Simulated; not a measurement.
# KBiO3 (model cell, started as cubic perovskite with Bi in the octahedra): following an unstable mode

Aim: this structure of KBiO3 (model cell, started as cubic perovskite with Bi in the octahedra) is to be tested for unstable modes, and one is followed downhill.

Method: DFT PBEsol, scalar-relativistic, plane waves, PAW; PAW set soft_1.

The structure was built from a prototype and need not be the compound's stable phase.

## (1) The structure

The structure is cubic, space group Pm-3m (No. 221). The conventional cell has a = 4.203 Å, b = 4.203 Å, c = 4.203 Å, α = 90.00°, β = 90.00°, γ = 90.00°. Nearest to K lie 12 O at 2.97 Å. Nearest to Bi lie 6 O at 2.10 Å. Nearest to O lie 2 Bi at 2.10 Å and 4 K at 2.97 Å. Farther neighbours and most contacts between anions are not listed.

## (2) The dispersion

The cell comes from relaxations at this level that are not shown. Stability and thermal properties need the whole zone. Linear response on a 4×4×4 q mesh gives force constants as far as a supercell of that size would.

Contents of input.yaml:

```yaml
crystal:
  lattice:
    - [4.2031162942, 0.0, 0.0]
    - [0.0, 4.2031162942, 0.0]
    - [0.0, 0.0, 4.2031162942]
  atoms:
    - { symbol: K, position: [0.0, 0.0, 0.0] }
    - { symbol: Bi, position: [0.5, 0.5, 0.5] }
    - { symbol: O, position: [0.5, 0.5, 0.0] }
    - { symbol: O, position: [0.5, 0.0, 0.5] }
    - { symbol: O, position: [0.0, 0.5, 0.5] }
kpoints:
  mp_grid: { grid: [8, 8, 8] }
hamiltonian:
  xc: pbesol
  pseudopotentials: { kind: paw, paw: { folder: soft_1 }, xc_functional: pbe }
scf:
  occupations: { method: methfessel_paxton, width: 0.2 }
output:
  eigenvalues: true
phonons:
  method: dfpt
  qmesh: [4, 4, 4]
  temperatures: { t_max: 1000, t_step: 50 }
  qpath:
    path:
      - [[0.0, 0.0, 0.0], [0.0, 0.5, 0.0], [0.5, 0.5, 0.0], [0.0, 0.0, 0.0], [0.5, 0.5, 0.5], [0.0, 0.5, 0.0]]
      - [[0.5, 0.5, 0.5], [0.5, 0.5, 0.0]]
    npoints: 10
```

Run with:

```console
$ dft run input.yaml --threads 4 --pin off --max-ram 16384MiB --backend cpu --events-out ev --progress --plain --runs-dir out
```

Numbers of over 12 decimals in the logs are rounded to 6 here.

Output:

```text
Engine: dft, aarch64-unknown-linux-gnu
Pseudopotentials: kind: paw
Pseudopotential: K, paw, valence charge 9, recommended cutoff 420 eV (normal), soft_1/K.paw
Pseudopotential: Bi, paw, valence charge 15, recommended cutoff 420 eV (normal), soft_1/Bi.paw
Pseudopotential: O, paw, valence charge 6, recommended cutoff 420 eV (normal), soft_1/O.paw
Functional definition: PBEsol
  exchange = pbesol_x
  correlation = pbesol_c
Crystal: 5 atoms, lattice volume = 74.253 Å³
Basis set: ecut = 420 eV, 1419 PW (Γ), exchange–correlation on 60×60×60 points (8 copies of the dense FFT grid, shifted against one another)
Bands: 26, of which v1, the nominal top of the filled ones, is band 21 counted from 1 (20 counted from 0)
Symmetry: 48 space group operations
k-points: 35 of 512
Non-local potential: K, projectors of the file, l = 0: 3, l = 1: 2, l = 2: 2
Non-local potential: Bi, projectors of the file, l = 0: 2, l = 1: 2, l = 2: 2, l = 3: 1
Non-local potential: O, projectors of the file, l = 0: 2, l = 1: 2, l = 2: 1
PAW form: soft (Blöchl's): semilocal exchange-correlation on the pseudo side does not see the compensation charge
PAW frozen core: K, regenerated for the run's functional, and the local potential with it (the file was generated under x = pbe(κ = 0.804, μ = 0.219515), c = pbe(β = 0.066725))
PAW frozen core: Bi, regenerated for the run's functional, and the local potential with it (the file was generated under x = pbe(κ = 0.804, μ = 0.219515), c = pbe(β = 0.066725))
PAW frozen core: O, regenerated for the run's functional, and the local potential with it (the file was generated under x = pbe(κ = 0.804, μ = 0.219515), c = pbe(β = 0.066725))
PAW one-centre angular grid: K, 110 points (default); XC on 64 Gauss nodes
PAW one-centre angular grid: Bi, 590 points (default); XC on 64 Gauss nodes
PAW one-centre angular grid: O, 110 points (default); XC on 64 Gauss nodes
Initial density: superposition of atomic densities (chi_scale 0.1, normalization cell, long waves kept (reshape's long-wave potential 0.00 eV rms))
Initial wavefunctions: pseudopotential atomic-orbital guess
Functional: x = pbesol(κ = 0.804, μ = 0.123457), c = pbesol(β = 0.046)
SCF iter   1: F=—  HF=-15442.248952 eV  |F-HF|=—  |Δ(HF+E_count)|=         —  Δρ=6.09e-2  dr2=2.82e0  ethr=3.10e-3  ⟨swp⟩=5.5  Hψ=4237  notcnv=0
preconditioner: auto → Kerker (q_TF=auto, 2.481 Å⁻¹)  [metal: Δε(μ)=0.042 eV  Ē_g=17.390 eV  σ=0.200 eV  W_gap=0.17  n_scr=18 (ndim 8)  ℏωp=27.3 eV  f_vac=0.000  D(μ)=1.74/eV (n_scr^D=6)]
SCF iter   2: F=—  HF=-15441.640505 eV  |F-HF|=—  |Δ(HF+E_count)|=   6.08e-1  S|Δr|=    0.00e0  Δρ=3.46e-2  dr2=1.32e0  ethr=3.10e-3  ⟨swp⟩=2.1  Hψ=1458  notcnv=0  defer=28
SCF iter   3: F=—  HF=-15441.118084 eV  |F-HF|=—  |Δ(HF+E_count)|=   5.22e-1  S|Δr|=    0.00e0  Δρ=9.30e-3  dr2=1.81e-1  ethr=3.10e-3  ⟨swp⟩=3.2  Hψ=2010  notcnv=0  defer=28
SCF iter   4: F=—  HF=-15441.041006 eV  |F-HF|=—  |Δ(HF+E_count)|=   7.71e-2  S|Δr|=    0.00e0  Δρ=4.07e-3  dr2=2.54e-2  ethr=4.31e-4  ⟨swp⟩=2.5  Hψ=1387  notcnv=0  defer=26
SCF iter   5: F=—  HF=-15441.032849 eV  |F-HF|=—  |Δ(HF+E_count)|=   8.16e-3  S|Δr|=    0.00e0  Δρ=1.32e-3  dr2=2.00e-3  ethr=6.06e-5  ⟨swp⟩=2.1  Hψ=1261  notcnv=0  defer=26
SCF iter   6: F=—  HF=-15441.033432 eV  |F-HF|=—  |Δ(HF+E_count)|=   5.84e-4  S|Δr|=    0.00e0  Δρ=2.43e-4  dr2=4.31e-5  ethr=4.76e-6  ⟨swp⟩=2.0  Hψ=1297  notcnv=0  defer=26
SCF iter   7: F=—  HF=-15441.033510 eV  |F-HF|=—  |Δ(HF+E_count)|=   7.71e-5  S|Δr|=    0.00e0  Δρ=6.30e-5  dr2=3.19e-6  ethr=1.03e-7  ⟨swp⟩=2.9  Hψ=1664  notcnv=0  defer=26
SCF iter   8: F=—  HF=-15441.033520 eV  |F-HF|=—  |Δ(HF+E_count)|=   1.01e-5  S|Δr|=    0.00e0  Δρ=2.15e-5  dr2=4.24e-7  ethr=7.60e-9  ⟨swp⟩=2.4  Hψ=1560  notcnv=0  defer=24
SCF iter   9: F=—  HF=-15441.033521 eV  |F-HF|=—  |Δ(HF+E_count)|=   9.30e-7  S|Δr|=    0.00e0  Δρ=5.43e-6  dr2=2.79e-8  ethr=1.01e-9  ⟨swp⟩=2.3  Hψ=1510  notcnv=0  defer=24
SCF iter  10: F=—  HF=-15441.033521 eV  |F-HF|=—  |Δ(HF+E_count)|=   1.64e-8  S|Δr|=    0.00e0  Δρ=1.07e-6  dr2=6.56e-10  ethr=6.64e-11  ⟨swp⟩=2.3  Hψ=1613  notcnv=0  defer=24
SCF iter  11: F=—  HF=-15441.033521 eV  |F-HF|=—  |Δ(HF+E_count)|=  6.04e-10  S|Δr|=    0.00e0  Δρ=2.08e-7  dr2=2.03e-11  ethr=1.56e-12  ⟨swp⟩=2.0  Hψ=1601  notcnv=0  defer=24
SCF iter  12: F=-15441.033521 eV  HF=-15441.033521 eV  |F-HF|=5.46e-12  |Δ(HF+E_count)|=  6.00e-11  S|Δr|=    0.00e0  Δρ=5.29e-8  dr2=1.44e-12  ethr=1.00e-12  ⟨swp⟩=11.1  Hψ=4733  notcnv=0
SCF 1 converged in 12 iterations: F = -15441.033521 eV  dr2 = 1.44e-12
  greatest PAW one-centre occupation: 0.993 electrons in one spin orbital (limit 2), on the Bi atom at site 1 (counted from 0), in its partial waves of l = 2
Initial density: read from a saved state, or passed on in memory by an earlier SCF of this step, an earlier step, the calling program or the single point that the run made first
iter 1 solved again at ethr=2.23e-8 eV; its pass at ethr=3.10e-3 eV (dr2=9.35e-6 eV) is discarded
SCF iter   1: F=—  HF=-15441.033523 eV  |F-HF|=—  |Δ(HF+E_count)|=         —  Δρ=4.14e-7  dr2=7.69e-11  ethr=2.23e-8  ⟨swp⟩=3.8  Hψ=7232  notcnv=0
eigensolver tolerance schedule: the retry pair's looser diagonalisation over-reported the residual by 121474.55 of it (diagonalisation noise at 6.82 of the residual, at the tolerance the schedule requests for it); recorded, not acted on — ethr = c·dr2/N_el stays at c = 1.0e-1
preconditioner: auto → LDOS  [metal: Δε(μ)=0.052 eV  Ē_g=18.650 eV  σ=0.200 eV  W_gap=0.22  n_scr=18 (ndim 8)  ℏωp=27.9 eV  f_vac=0.023  D(μ)=2.36/eV (n_scr^D=18)  β→1.0]
SCF iter   2: F=—  HF=-15441.033521 eV  |F-HF|=—  |Δ(HF+E_count)|=   1.99e-6  S|Δr|=    0.00e0  Δρ=5.74e-7  dr2=1.48e-10  ethr=1.00e-12  ⟨swp⟩=3.4  Hψ=1974  notcnv=0
SCF iter   3: F=—  HF=-15441.033521 eV  |F-HF|=—  |Δ(HF+E_count)|=  3.64e-11  S|Δr|=    0.00e0  Δρ=2.59e-7  dr2=3.01e-11  ethr=1.00e-12  ⟨swp⟩=1.0  Hψ=910  notcnv=0
SCF iter   4: F=—  HF=-15441.033521 eV  |F-HF|=—  |Δ(HF+E_count)|=  1.82e-12  S|Δr|=    0.00e0  Δρ=1.82e-7  dr2=1.53e-11  ethr=1.00e-12  ⟨swp⟩=1.0  Hψ=910  notcnv=0
SCF iter   5: F=-15441.033521 eV  HF=-15441.033521 eV  |F-HF|=1.82e-12  |Δ(HF+E_count)|=    0.00e0  S|Δr|=    0.00e0  Δρ=6.85e-8  dr2=2.14e-12  ethr=1.00e-12  ⟨swp⟩=2.8  Hψ=1901  notcnv=0
SCF 2 converged in 5 iterations: F = -15441.033521 eV  dr2 = 2.14e-12
phonons: the bands overlap, so this run is a metal and interpolates without the dipole-dipole term. If the crystal is really an insulator or semiconductor, its LO-TO splitting is missing
NSCF: frozen V_eff on 35 k-points
NSCF: frozen V_eff on 125 k-points
DFPT response loops at q = (0, 0, 0) (fractional): preconditioner auto → Kerker (q_TF=auto, 2.481 Å⁻¹) (partly filled bands, converged f_vac=0.023); β = 1.00, the filter's whole step (`scf.mixing.beta` (0.50) is not read by the response loops under this deck's `scf.mixing.preconditioner`; to damp them name `kerker` or `kerker_dos`, under which they read `scf.mixing.beta`, and type it under 1.00, their step now; both keys bind the ground state too); Broyden in place of MSR1
NSCF: frozen V_eff on 400 k-points
DFPT response loops at q = (0, 0, 0.25) (fractional): mixed as the last ones told, above
NSCF: frozen V_eff on 250 k-points
DFPT response loops at q = (0, 0, -0.5) (fractional): mixed as the last ones told, above
NSCF: frozen V_eff on 640 k-points
DFPT response loops at q = (0, 0.25, 0.25) (fractional): mixed as the last ones told, above
NSCF: frozen V_eff on 400 k-points
DFPT response loops at q = (0, 0.25, -0.5) (fractional): mixed as the last ones told, above
NSCF: frozen V_eff on 250 k-points
DFPT response loops at q = (0, -0.5, -0.5) (fractional): mixed as the last ones told, above
NSCF: frozen V_eff on 1024 k-points
DFPT response loops at q = (0.25, 0.25, 0.25) (fractional): mixed as the last ones told, above
NSCF: frozen V_eff on 640 k-points
DFPT response loops at q = (0.25, 0.25, -0.5) (fractional): mixed as the last ones told, above
NSCF: frozen V_eff on 400 k-points
DFPT response loops at q = (0.25, -0.5, -0.5) (fractional): mixed as the last ones told, above
NSCF: frozen V_eff on 250 k-points
DFPT response loops at q = (-0.5, -0.5, -0.5) (fractional): mixed as the last ones told, above
SCF converged after 12 iterations
Stability not checked: this state was not tested for a lower state beside it, because cold or Methfessel-Paxton smearing, or corrected tetrahedra, fill the levels in a way that the test cannot read (fill_not_monotonic; see scf.lower_state_search)
Free energy (F): -15441.033521 eV
Harris-Foulkes:  -15441.033521 eV  (|F-HF|=5.46e-12)
Internal energy: -15441.030039 eV  (E = F + TS)
E sigma→0 (E₀):  -15441.032650 eV
Entropy (-TS):   -0.003482 eV (-0.696 meV/atom)
Fermi energy:    7.032246 eV
--- Per-component energies (eV) ---
  E_band       = -187.678976
  E_kinetic    = 1011.294973
  E_local      = -2816.506326  (includes V_loc(G=0)·N_el)
  E_nonlocal   = 586.818886
  E_hartree    = 1026.696765
  E_xc         = -492.650057
  E_vxc        = -563.293937  (∫ρ·V_xc dr)
  E_paw        = -11746.391600  (= ΣΔE_a)
  E_vpaw       = -459.388698  (= ΣTr[D̂ρ^β])
  E_aug_tail   = 0.002566  (compensation charges beyond the density's cutoff)
  E_ewald      = -3010.598790
  E_core_change = 0.303543  (= ΣΔE_core)
  E_smearing   = -0.003482  (= −TS)
  E_closure    = 0.000000  (closes the sum)
  Σ components = -15441.033521   (vs F -15441.033521, Δ=0.00e0)
--- Band table (eV; the first three rows and the last of 35) ---
  k-point 0: bands = [... 17 lower, 6.1580, 6.1580, 6.1835, 6.1835, 6.1835, 13.6273, 14.9932, 14.9932, ... 1 higher]
  k-point 1: bands = [... 17 lower, 6.1454, 6.1454, 6.1608, 6.1608, 6.2609, 13.8644, 15.1464, 15.1628, ... 1 higher]
  k-point 2: bands = [... 17 lower, 6.1047, 6.1047, 6.1170, 6.1170, 6.9670, 14.4301, 15.5685, 15.5876, ... 1 higher]
  k-point 34: bands = [... 17 lower, 6.0490, 7.0896, 7.0896, 7.0896, 12.3380, 12.3380, 12.3380, 12.6103, ... 1 higher]
--- Phonons (Γ-DFPT): 4 representative perturbations + reference (Σ response iterations 13) ---
  ASR residual: 2.781e-5 → 0.000e0 eV/Å²; symmetrization residual: 5.164e-6 eV/Å²
  ASR residual per site (eV/Å²): 1.26e-5 5.23e-6 2.78e-5 2.78e-5 2.78e-5
  Γ frequencies (cm⁻¹): 0.00 0.00 0.00 101.95 101.95 101.95 120.11 120.11 120.11 131.11 131.11 131.11 548.70 548.70 548.70
--- Phonons (arbitrary-q DFPT): 10 irreducible q on the 4×4×4 mesh ---
  q = [0.0000, 0.0000, 0.0000] (star 1, of the zone-centre solve; hermiticity 6.21e-7, symmetrization 2.20e-13): -0.00 0.00 0.00 101.95 101.95 101.95 120.11 120.11 120.11 131.11 131.11 131.11 548.70 548.70 548.70
  q = [0.0000, 0.0000, 0.2500] (star 6, 9 solved perturbations in 1560 linear systems a pass and spin channel, the states on 200 of 512 k-point pairs; hermiticity 8.36e-7, symmetrization 1.74e-13): 50.41 50.41 89.08 104.74 109.33 109.33 121.96 121.96 126.99 126.99 137.46 154.98 543.16 554.71 554.71
  q = [0.0000, 0.0000, -0.5000] (star 3, 9 solved perturbations in 975 linear systems a pass and spin channel, the states on 125 of 512 k-point pairs; hermiticity 2.15e-7, symmetrization 1.01e-12): 72.14 72.14 80.79 116.92 116.92 121.31 121.31 121.73 121.73 132.13 151.19 194.12 495.32 560.55 560.55
  q = [0.0000, 0.2500, 0.2500] (star 12, 9 solved perturbations in 2460 linear systems a pass and spin channel, the states on 320 of 512 k-point pairs; hermiticity 5.63e-7, symmetrization 1.70e-13): -80.94 69.91 98.56 101.19 111.85 115.62 121.29 124.45 126.97 141.15 158.98 203.49 502.02 560.85 577.31
  q = [0.0000, 0.2500, -0.5000] (star 12, 15 solved perturbations on 200 of 512 k-point pairs; hermiticity 7.77e-7, symmetrization 1.65e-14): -116.79 84.80 104.30 104.68 112.75 117.05 124.78 124.86 126.08 159.86 187.11 235.19 476.69 567.10 591.31
  q = [0.0000, -0.5000, -0.5000] (star 3, 9 solved perturbations in 975 linear systems a pass and spin channel, the states on 125 of 512 k-point pairs; hermiticity 4.56e-7, symmetrization 1.44e-13): -136.82 92.84 92.84 93.41 116.71 125.42 125.42 129.80 129.80 197.00 197.00 261.73 436.36 573.69 622.34
  q = [0.2500, 0.2500, 0.2500] (star 8, 4 solved perturbations in 1376 linear systems a pass and spin channel, the states on 512 of 512 k-point pairs; hermiticity 4.15e-7, symmetrization 6.33e-13): -92.93 -65.00 -65.00 109.47 109.47 112.67 143.49 151.14 151.14 183.13 183.13 213.40 505.87 505.87 606.95
  q = [0.2500, 0.2500, -0.5000] (star 12, 9 solved perturbations in 2460 linear systems a pass and spin channel, the states on 320 of 512 k-point pairs; hermiticity 6.15e-7, symmetrization 1.23e-13): -119.96 -109.42 -71.74 110.53 114.60 123.61 144.63 155.73 184.33 189.94 207.51 237.25 473.29 510.83 630.10
  q = [0.2500, -0.5000, -0.5000] (star 6, 9 solved perturbations in 1560 linear systems a pass and spin channel, the states on 200 of 512 k-point pairs; hermiticity 4.73e-7, symmetrization 5.32e-14): -137.82 -114.19 -114.19 120.54 120.54 122.76 148.16 187.03 187.03 215.47 215.47 250.58 435.85 502.10 643.74
  q = [-0.5000, -0.5000, -0.5000] (star 1, 4 solved perturbations in 350 linear systems a pass and spin channel, the states on 125 of 512 k-point pairs; hermiticity 1.40e-7, symmetrization 1.88e-12): -138.59 -138.59 -138.59 128.34 128.34 128.34 187.72 187.72 187.72 239.38 239.38 239.38 434.22 434.22 650.72
  sum rule: each row above includes the acoustic sum rule's correction from the zone centre's row sums; it moved no ω² by more than (0.69 cm⁻¹)²
  mesh force constants: q→R imaginary residual 6.61e-19; ASR residual 2.781e-5 → 0.000e0 eV/Å²; symmetrization residual 1.066e-14 eV/Å²
  interpolated dispersion: 62 rows × 15 modes
  density of states and harmonic sums: on the 16×16×16 q-mesh, interpolated from the force constants of a 4×4×4 supercell (no non-analytic term)
  largest difference from the sums on the solved wave vectors: F 4.55e-2 eV, S 5.41e-5 and C_V 1.65e-5 eV/K
  zero-point energy: 0.188792 eV/cell   skipped modes (ω ≤ 0): 260, of them read as no rigid motion or as one in doubt: 257 (1.634e0 modes/cell left out, lowest -138.59 cm⁻¹)   left out of the sums: 1.09e-1 of the cell's modes: C_V's classical limit lies that fraction below 3 k_B per atom; for a crystal, a wire or a layer, F and S can be off by more, and a phonons.interpolated_qmesh denser along its periods is the remedy for the sampling
```

It took 10 min on 4 threads of Arm Neoverse V2, shared host; peak memory 2.5 GiB; 40 min of CPU time.

This step gave:

```yaml
volume_per_atom: 14.85 Å³
gap_on_the_k_mesh: 0 eV
sum_rule_residual_before_enforcement: 2.78e-5 eV/Å²
lowest_frequency_on_the_path: -138.6 cm⁻¹
point_group: m-3m
highest_frequency_on_the_path_or_at_a_solved_wavevector: 650.7 cm⁻¹
highest_optical_mode_at_the_zone_centre_no_lo_to_term: 548.7 cm⁻¹
lowest_optical_zone_centre_mode: 102.0 cm⁻¹
lowest_mode_on_the_q_mesh_acoustic_modes_at_gamma_apart: -138.6 cm⁻¹
```

Frequencies (cm⁻¹) solved at each irreducible wavevector; negative means imaginary. Frequencies by wavevector, by row:

```csv
q in reciprocal lattice units,star,mode 1,mode 2,mode 3,mode 4,mode 13,mode 14,mode 15
0 0 0,1,0,0,0,102,548.7,548.7,548.7
0 0 0.25,6,50.4,50.4,89.1,104.7,543.2,554.7,554.7
0 0 -0.5,3,72.1,72.1,80.8,116.9,495.3,560.5,560.5
0 0.25 0.25,12,-80.9,69.9,98.6,101.2,502,560.9,577.3
0 0.25 -0.5,12,-116.8,84.8,104.3,104.7,476.7,567.1,591.3
0 -0.5 -0.5,3,-136.8,92.8,92.8,93.4,436.4,573.7,622.3
0.25 0.25 0.25,8,-92.9,-65,-65,109.5,505.9,505.9,607
0.25 0.25 -0.5,12,-120,-109.4,-71.7,110.5,473.3,510.8,630.1
0.25 -0.5 -0.5,6,-137.8,-114.2,-114.2,120.5,435.9,502.1,643.7
-0.5 -0.5 -0.5,1,-138.6,-138.6,-138.6,128.3,434.2,434.2,650.7
```

Interpolated from a 4×4×4 q mesh. The phonon branches at the labelled points (cm⁻¹):

```csv
point,branch 1,branch 2,branch 3,branch 4,branch 12,branch 13,branch 14,branch 15
Γ,0,0,0,102,131,549,549,549
halfway,50,50,89,105,155,543,555,555
X,72,72,81,117,194,495,560,560
halfway,-117,85,104,105,235,477,567,591
M,-137,93,93,93,262,436,574,622
halfway,-81,70,99,101,204,502,561,577
Γ,0,0,0,102,131,549,549,549
halfway,-93,-65,-65,110,213,506,506,607
R,-139,-139,-139,128,239,434,434,651
halfway,-120,-109,-72,110,237,473,511,630
X,72,72,81,117,194,495,560,560
jump to R,-139,-139,-139,128,239,434,434,651
halfway,-138,-114,-114,120,251,436,502,644
M,-137,93,93,93,262,436,574,622
```

Symmetry leaves 10 wavevectors to solve. The lowest mode among them, the acoustic zeros apart, lies at q = (-0.5, -0.5, -0.5) and is imaginary, 138.6i cm⁻¹, so the energy falls along it.

## (3) The mode frozen in, largest atomic shift 0 Å

The mode followed lies at q = (-0.5, -0.5, -0.5) with frequency 138.6i cm⁻¹ and is 3-fold degenerate, the softest among the wavevectors solved. At small amplitude the distorted cell has space group no. 167 by a symmetry search on the positions. The undistorted cell that holds it gives the zero of energy on the same k mesh.

System of this step: KBiO3 (model cell, started as cubic perovskite with Bi in the octahedra). The structure is cubic, space group Pm-3m (No. 221). Conventional cell: a = 4.203 Å, b = 4.203 Å, c = 4.203 Å, α = 90.00°, β = 90.00°, γ = 90.00°. Nearest to K lie 12 O at 2.97 Å. Bi has 6 O at 2.10 Å nearest. Nearest to O lie 2 Bi at 2.10 Å and 4 K at 2.97 Å. Farther neighbours and most contacts between anions are not listed.

input.yaml, the sections that differ from step 2:

```yaml
crystal:
  lattice:
    - [4.2031162942, 4.2031162942, 0.0]
    - [4.2031162942, 0.0, 4.2031162942]
    - [4.2031162942, 0.0, -4.2031162942]
  atoms:
    - { symbol: K, position: [0.0, 0.0, 0.0] }
    - { symbol: K, position: [0.0, 0.5, 0.5] }
    - { symbol: Bi, position: [0.5, 0.25, 0.75] }
    - { symbol: Bi, position: [0.5, 0.75, 0.25] }
    - { symbol: O, position: [0.5, 0.0, 0.0] }
    - { symbol: O, position: [0.5, 0.5, 0.5] }
    - { symbol: O, position: [0.0, 0.5, 0.0] }
    - { symbol: O, position: [0.0, 0.0, 0.5] }
    - { symbol: O, position: [0.5, 0.0, 0.5] }
    - { symbol: O, position: [0.5, 0.5, 0.0] }
output:
  forces: true
  stress: true
  eigenvalues: true
# kpoints, hamiltonian, scf: as in step 2
# phonons: removed
```

Output:

```text
[...]
Crystal: 10 atoms, lattice volume = 148.506 Å³
Basis set: ecut = 420 eV, 2891 PW (Γ), exchange–correlation on 80×80×80 points (8 copies of the dense FFT grid, shifted against one another)
Bands: 52, of which v1, the nominal top of the filled ones, is band 42 counted from 1 (41 counted from 0)
Symmetry: 96 space group operations
[...]
k-points: 29 of 512
[...]
k-point 0: bands = [... 38 lower, 6.1785, 6.1785, 7.0839, 7.0839, 7.0839, 12.3456, 12.3456, 12.3456, ... 6 higher]
  k-point 1: bands = [... 38 lower, 6.1883, 6.2095, 6.9920, 6.9920, 7.0457, 11.5807, 12.6391, 12.6391, ... 6 higher]
  k-point 2: bands = [... 38 lower, 6.2996, 6.4599, 6.8127, 6.8127, 6.9386, 10.5717, 13.3767, 13.3767, ... 6 higher]
  k-point 28: bands = [... 38 lower, 6.0283, 6.0283, 6.6625, 6.6625, 9.5908, 9.5908, 14.3238, 14.3238, ... 6 higher]
[key lines of the parts left out:]
SCF converged after 9 iterations
Free energy (F): -30882.078149 eV
Fermi energy:    7.012186 eV
P = ⅓ Tr σ = 0.2827 GPa (2.827 kbar)
```

The job ended after 3.9 s (4 threads; peak memory 0.57 GiB; 15 s of CPU time).

This step gave:

```yaml
pressure: 0.2827 GPa
energy_from_the_undistorted_cell: 0 meV/atom
```

The run ends at a pressure of 0.28 GPa.

[end of part 1 of 3]

[Logs are printed without paths, hosts, clocks, repeated set-up lines and the standing remarks that a program may print on its own settings, such as how far it seeks lower states.]

[Hosts, paths, dates, database ids (printed as entryN), source tags and the programs' standing remarks are cut or masked in the printed files.]
